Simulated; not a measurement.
Computed results, one entry a study.

### Al2Cr2B3: relaxing a made-up structure

The structure is trigonal, space group R-3m (No. 166). The conventional cell has a = 3.505 Å, b = 3.505 Å, c = 23.505 Å, α = 90.00°, β = 90.00°, γ = 120.00°. Nearest to Cr lie 4 B at 1.99 to 2.02 Å. Al has 4 B at 2.04 to 2.21 Å nearest. B has 6 Al at 2.21 Å nearest. Nearest to B lie 4 Cr at 1.99 to 2.02 Å and 1 Al at 2.04 Å. Farther neighbours are not listed.

```xyz
7
Lattice="1.7525 1.0118 7.8349 -1.7525 1.0118 7.8349 0.0000 -2.0236 7.8349" Properties=species:S:1:pos:R:3 pbc="T T T"
Cr    0.0000    0.0000   20.5839
Cr    0.0000    0.0000    2.9208
Al    0.0000    0.0000   16.5521
Al    0.0000    0.0000    6.9526
B     0.0000    0.0000    0.0000
B     0.0000    0.0000   18.5957
B     0.0000    0.0000    4.9090
```

| Item | Value |
| --- | --- |
| method | DFT, PBE, plane-wave PAW, files of the set soft_1, scalar-relativistic, ferromagnetic start, cell and ions relaxed at zero pressure; PAW set soft_1 |
| program | unnamed code |
| settings | cutoff 420 eV, 10×10×10 k-mesh, Fermi-Dirac occupations, smearing width 0.05 eV, collinear spin, PAW set soft 1, starting moments 3 3 0 0 0 0 0 μB |
| cost | 1 run, 90 s in all on 4 threads of Arm Neoverse V1, shared host (the runs of this entry) |
| notes | The run is spin-polarised, with a total moment of -1.02 μB a cell (absolute 1.33). |
| space group, relaxed | R-3m |
| conventional cell | a = 3.505, b = 3.505, c = 23.505 Å; α = 90.0°, β = 90.0°, γ = 120.0° |
| volume per atom | 11.91 Å³ (guess 9.44) |
| total moment | 1.02 μB in the cell of 7 atoms |

Al2Cr2B3 relaxes to R-3m with a = 3.505, b = 3.505 and c = 23.505 Å. The guessed volume was 21 % too small.

[Logs are printed without paths, hosts, clocks, repeated set-up lines and the standing remarks that a program may print on its own settings, such as how far it seeks lower states.]

[Hosts, paths, dates, database ids (printed as entryN), source tags and the programs' standing remarks are cut or masked in the printed files.]
